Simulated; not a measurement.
# What other settings do to the phonons of Na2PC2N (built on the sites of a database entry of NaCN)

Aim: a phonon run on Na2PC2N (built on the sites of a database entry of NaCN) at the usual settings, then tests of other inputs against it.

Calculated with an electronic-structure code; DFT PBEsol, scalar-relativistic, plane waves, PAW.

Report form: the programs' logs are mostly left out.

The structure was built from a prototype and need not be the compound's stable phase.

### Step 1. The starting structure

It takes space group Pmm2 (No. 25, orthorhombic). Conventional cell: a = 3.956 Å, b = 5.431 Å, c = 5.391 Å, α = 90.00°, β = 90.00°, γ = 90.00°. Na has 4 C at 2.73 to 2.76 Å and 2 N at 3.02 Å and 2 P at 3.02 Å nearest. Nearest to Na lie 4 C at 2.48 to 2.72 Å and 2 N at 3.03 Å and 2 P at 3.04 Å. Nearest to C lie 1 P at 1.58 Å and 4 Na at 2.48 to 2.73 Å. Nearest to C lie 1 N at 1.18 Å and 4 Na at 2.72 to 2.76 Å. Nearest to N lie 1 C at 1.18 Å and 4 Na at 3.02 to 3.03 Å. P has 1 C at 1.58 Å and 4 Na at 3.02 to 3.04 Å nearest. Farther neighbours and most contacts between anions are not listed.

Structure file:

```
Na C N P
1.0
     3.95586    0.00000    0.00000
     0.00000    5.43064    0.00000
     0.00000    0.00000    5.39064
Na C N P
2 2 1 1
Cartesian
  0.0000 0.0000 0.9525
  1.9779 2.7153 4.5918
  0.0000 2.7153 0.6983
  1.9779 0.0000 4.4137
  1.9779 0.0000 3.2369
  0.0000 2.7153 2.2787
```

### Step 2. Zone-centre response

The cell comes from relaxations at this level that are not shown. The zone centre comes first: it holds the modes that light can see, as far as symmetry allows. The response to a homogeneous field gives the Born charges and the dielectric tensor.

Contents of input.yaml:

```yaml
crystal:
  lattice:
    - [3.9558565659, 0.0, 0.0]
    - [0.0, 5.4306410502, 0.0]
    - [0.0, 0.0, 5.3906433928]
  atoms:
    - { symbol: Na, position: [0.0, 0.0, 0.1766967474] }
    - { symbol: Na, position: [0.5, 0.5, 0.8518125945] }
    - { symbol: C, position: [0.0, 0.5, 0.1295315049] }
    - { symbol: C, position: [0.5, 0.0, 0.8187778988] }
    - { symbol: "N", position: [0.5, 0.0, 0.6004647847] }
    - { symbol: P, position: [0.0, 0.5, 0.4227164697] }
kpoints:
  mp_grid: { grid: [6, 4, 4] }
hamiltonian:
  xc: pbesol
scf:
  occupations: { method: fixed }
output:
  eigenvalues: true
phonons:
  method: dfpt
  dielectric: true
  rigid_motions: translations
```

Launch:

```console
$ dft run input.yaml --threads 8 --pin off --max-ram 14336MiB --backend cpu --events-out ev --progress --plain --runs-dir out
```

The job ended after 58 s (8 threads of Arm Neoverse V1, shared host; peak memory 1 GiB).

A gap read on the k-mesh alone can miss the band edges.

Numbers from this step:

```
gap on the k-mesh                                       : 2.228 eV
volume per atom                                         : 19.30 Å³
sum-rule residual before enforcement                    : 4.24e-4 eV/Å²
miss of the charge sum rule                             : 0.006881 e
estimated error of the dielectric tensor                : 0.009381
estimated error of the Born charges                     : 0.01157 e
point group                                             : mm2
highest optical mode at the zone centre (no LO-TO term) : 2082 cm⁻¹
lowest optical zone-centre mode                         : -61.77 cm⁻¹
mean high-frequency dielectric constant                 : 2.868
largest Born charge (third of the trace)                : 1.147 e
top of the zone-centre spectrum with the field          : 2083 cm⁻¹
```

Without the LO-TO term. Patterns of degenerate modes are one choice out of their space. Modes at Γ, with each element's share of the kinetic energy (negative means imaginary):

```tsv
mode	frequency (cm⁻¹)	symmetry	Na %	C %	N %	P %
1	-61.8	B1	35	9	12	44
2	0.0	acoustic	40	21	12	27
3	0.0	acoustic	40	21	12	27
4	0.0	acoustic	40	21	12	27
5	38.7	B1	5	3	65	28
6	69.6	B1	61	28	11	0
7	83.0	A1	17	35	36	11
8	92.0	B2	49	6	0	44
9	102.3	A1	84	6	6	4
10	106.5	B2	11	1	86	3
11	117.6	B1	19	81	0	0
12	172.5	B2	30	57	1	11
13	196.2	A1	58	11	0	30
14	200.2	B2	67	18	0	15
15	232.1	B2	3	97	0	0
16	263.2	B1	40	59	0	2
17	1251.9	A1	0	73	0	27
18	2082.2	A1	0	54	46	0
```

Displacements in mode 1 (-61.8 cm⁻¹), the largest set to 1:
```
Na1 -1.00  0.00  0.00
Na2 -0.28  0.00  0.00
C3  -0.64  0.00  0.00
C4  -0.36  0.00  0.00
N5   0.77  0.00  0.00
P6   0.99  0.00  0.00
```

Displacements in mode 12 (172.5 cm⁻¹), the largest set to 1:
```
Na1  0.00  0.26  0.00
Na2  0.00 -0.52  0.00
C3   0.00  1.00  0.00
C4   0.00  0.46  0.00
N5   0.00 -0.15  0.00
P6   0.00 -0.31  0.00
```

Before it was imposed, the acoustic sum rule was missed by 4.2e-4 eV/Å² and the charge sum rule by 0.0069 e. Small misses are needed for a sound result but don't prove that mesh and cutoff are converged. The lowest optical mode is imaginary, 61.8i cm⁻¹, so the energy falls along it.

### Step 3. Response at finite wavevector

Stability and thermal properties need the whole zone. Linear response on a 2×2×2 q mesh gives force constants as far as a supercell of that size would, and the tensors from the zone-centre run are typed in so that the long-range dipole term is interpolated apart.

input.yaml, the sections that differ from step 2:

```yaml
phonons:
  method: dfpt
  qmesh: [2, 2, 2]
  temperatures: { t_max: 1000, t_step: 50 }
  qpath:
    path:
      - [[0.0, 0.0, 0.0], [0.5, 0.0, 0.0], [0.5, 0.5, 0.0], [0.0, 0.5, 0.0], [0.0, 0.0, 0.0], [0.0, 0.0, 0.5], [0.5, 0.0, 0.5], [0.5, 0.5, 0.5], [0.0, 0.5, 0.5], [0.0, 0.0, 0.5]]
      - [[0.5, 0.0, 0.0], [0.5, 0.0, 0.5]]
      - [[0.0, 0.5, 0.0], [0.0, 0.5, 0.5]]
      - [[0.5, 0.5, 0.0], [0.5, 0.5, 0.5]]
    npoints: 10
  non_analytic_term:
    high_frequency_dielectric_tensor: [[2.556, 0.0, 0.0], [0.0, 2.6266, 0.0], [0.0, 0.0, 3.4226]]
    born_effective_charges:
      - { species: Na, tensor: [[0.9986, 0.0, 0.0], [0.0, 1.2633, 0.0], [0.0, 0.0, 1.0379]] }
      - { species: Na, tensor: [[1.0557, 0.0, 0.0], [0.0, 1.0398, 0.0], [0.0, 0.0, 1.346]] }
      - { species: C, tensor: [[-0.9987, 0.0, 0.0], [0.0, -0.9534, 0.0], [0.0, 0.0, -0.2941]] }
      - { species: C, tensor: [[-0.6354, 0.0, 0.0], [0.0, -0.7963, 0.0], [0.0, 0.0, -0.1257]] }
      - { species: "N", tensor: [[-0.5422, 0.0, 0.0], [0.0, -0.6727, 0.0], [0.0, 0.0, -1.1532]] }
      - { species: P, tensor: [[0.122, 0.0, 0.0], [0.0, 0.1193, 0.0], [0.0, 0.0, -0.811]] }
    source: "zone-centre run at this cell"
# crystal, kpoints, hamiltonian, scf, output: as in step 2
```

The job ended after 3.8 min (8 threads; peak memory 0.79 GiB).

Numbers from this step:

```
sum-rule residual before enforcement                    : 4.54e-4 eV/Å²
lowest frequency on the path                            : -85.19 cm⁻¹
highest frequency on the path or at a solved wavevector : 2083 cm⁻¹
lowest mode on the q mesh (acoustic modes at Γ apart)   : -85.19 cm⁻¹
```

Frequencies (cm⁻¹) solved at each irreducible wavevector; negative means imaginary. Frequencies by wavevector, by row:

```tsv
q in reciprocal lattice units	star	mode 1	mode 2	mode 3	mode 4	mode 16	mode 17	mode 18
0 0 0	1	-61.8	0	0	0	263.2	1252	2082
0 0 -0.5	1	-85.2	-50.5	-19.9	80.3	260.4	1252	2083
0 -0.5 0	1	-36.3	-27.6	30.9	44	262.7	1252	2082
0 -0.5 -0.5	1	-79.7	-48.3	-28.6	85.9	259.5	1252	2082
-0.5 0 0	1	-85.1	-53.5	64.7	65.9	279.2	1252	2082
-0.5 0 -0.5	1	-28.2	49.5	63.6	69.6	280.6	1251	2082
-0.5 -0.5 0	1	-80.6	-69.8	45.2	97.3	278	1251	2082
-0.5 -0.5 -0.5	1	-42.6	-33.4	68.9	73.1	282.3	1251	2082
```

Symmetry leaves 8 wavevectors to solve. The lowest mode among them, the acoustic zeros apart, lies at q = (0, 0, -0.5) and is imaginary, 85.2i cm⁻¹, so the energy falls along it.

### Step 4. Test: Raman by displacements

The change under test: Raman by displacements. Against the base run the input also has its own field response in place of the typed tensors and a cap on SCF iterations.

input.yaml, the sections that differ from step 3:

```yaml
scf:
  occupations: { method: fixed }
  max_iter: 80
phonons:
  method: fd
  dielectric: true
  rigid_motions: translations
  supercell: [1, 1, 1]
  raman: true
# crystal, kpoints, hamiltonian, output: as in step 3
```

Wall time 0.03 s (8 threads); peak memory 0.031 GiB.

The program refused the input before any cycle.

The program's message: “Error: invalid value for `phonons.raman`: set with method: fd — Raman tensors are formed of the response to a field inside a basis, which finite displacements do not solve; remove raman or use method: …”

The fault put into the input: Raman tensors asked of finite displacements.

### Step 5. Test: SCF threshold 1e-07 eV

The change under test: SCF threshold 1e-07 eV. Left out, the threshold of a response run is 1e-10 eV or tighter, since second derivatives need a tighter ground state than energies do; the typed value is looser. Against the base run the input also has its own field response in place of the typed tensors.

input.yaml, the sections that differ from step 4:

```yaml
scf:
  occupations: { method: fixed }
  convergence: { dr2_threshold: 1.0e-07 }
phonons:
  method: dfpt
  dielectric: true
  rigid_motions: translations
  qmesh: [2, 2, 2]
  temperatures: { t_max: 1000, t_step: 50 }
  qpath:
    path:
      - [[0.0, 0.0, 0.0], [0.5, 0.0, 0.0], [0.5, 0.5, 0.0], [0.0, 0.5, 0.0], [0.0, 0.0, 0.0], [0.0, 0.0, 0.5], [0.5, 0.0, 0.5], [0.5, 0.5, 0.5], [0.0, 0.5, 0.5], [0.0, 0.0, 0.5]]
      - [[0.5, 0.0, 0.0], [0.5, 0.0, 0.5]]
      - [[0.0, 0.5, 0.0], [0.0, 0.5, 0.5]]
      - [[0.5, 0.5, 0.0], [0.5, 0.5, 0.5]]
    npoints: 10
# crystal, kpoints, hamiltonian, output: as in step 4
```

It took 5 min on 8 threads; peak memory 1 GiB; 37 min of CPU time.

This step gave:

- sum-rule residual before enforcement: 0.009638 eV/Å²
- miss of the charge sum rule: 0.009163 e
- estimated error of the dielectric tensor: 0.009382
- estimated error of the Born charges: 0.02213 e

Frequencies (cm⁻¹) solved at each irreducible wavevector; negative means imaginary. Frequencies by wavevector, by row:

```tsv
q in reciprocal lattice units	star	mode 1	mode 2	mode 3	mode 4	mode 16	mode 17	mode 18
0 0 0	1	-61.8	0	0	0	263.2	1252	2082
0 0 -0.5	1	-85.2	-50.5	-19.9	80.3	260.4	1252	2083
0 -0.5 0	1	-36.3	-27.6	30.9	44	262.7	1252	2082
0 -0.5 -0.5	1	-79.7	-48.3	-28.6	85.9	259.5	1252	2082
-0.5 0 0	1	-85	-53.5	64.7	65.9	279.2	1252	2082
-0.5 0 -0.5	1	-28.2	49.5	63.6	69.6	280.6	1251	2082
-0.5 -0.5 0	1	-80.6	-69.8	45.2	97.3	278	1251	2082
-0.5 -0.5 -0.5	1	-42.6	-33.4	68.9	73.1	282.3	1251	2082
```

Without the LO-TO term. Patterns of degenerate modes are one choice out of their space. Modes at Γ, with each element's share of the kinetic energy (negative means imaginary):

```tsv
mode	frequency (cm⁻¹)	symmetry	Na %	C %	N %	P %
1	-61.8	B1	35	9	12	44
2	0.0	acoustic	40	21	12	27
3	0.0	acoustic	40	21	12	27
4	0.0	acoustic	40	21	12	27
5	38.7	B1	5	3	65	28
6	69.6	B1	61	28	11	0
7	83.0	A1	17	35	36	11
8	92.0	B2	49	6	0	44
9	102.3	A1	84	6	6	4
10	106.6	B2	11	1	86	3
11	117.6	B1	19	81	0	0
12	172.5	B2	30	57	1	11
13	196.2	A1	58	11	0	30
14	200.2	B2	67	18	0	15
15	232.1	B2	3	97	0	0
16	263.2	B1	40	59	0	2
17	1251.9	A1	0	73	0	27
18	2082.2	A1	0	54	46	0
```

With SCF threshold 1e-07 eV the modes on the same q mesh, paired by rank, move by up to 0.1 cm⁻¹.

### Step 6. Summary of results

| Item | Value |
| --- | --- |
| highest optical mode at the zone centre (no LO-TO term), base | 2082 cm⁻¹ |
| lowest optical zone-centre mode, base | -61.8 cm⁻¹ |
| highest optical mode at the zone centre (no LO-TO term), SCF threshold 1e-07 eV | 2082 cm⁻¹ |
| lowest optical zone-centre mode, SCF threshold 1e-07 eV | -61.8 cm⁻¹ |

What this shows: With Raman by displacements the run was refused at the start: Raman tensors asked of finite displacements. With SCF threshold 1e-07 eV the modes on the same q mesh, paired by rank, move by up to 0.1 cm⁻¹. The base run itself has imaginary modes: it ran to its end, but the structure is not a minimum. The q mesh stands for a supercell only 7.9 Å across, so branches between the solved wavevectors are rough. The program warns that the interpolation holds no quadrupole term, so branches close to Γ can be off in this crystal. The starting cell was built on a prototype and not taken from a measurement, so the phase need not exist. These are harmonic frequencies at zero temperature: anharmonic shifts, linewidths and thermal expansion are left out.

[Logs are printed without paths, hosts, clocks, repeated set-up lines and the standing remarks that a program may print on its own settings, such as how far it seeks lower states.]

[Hosts, paths, dates, database ids (printed as entryN), source tags and the programs' standing remarks are cut or masked in the printed files.]
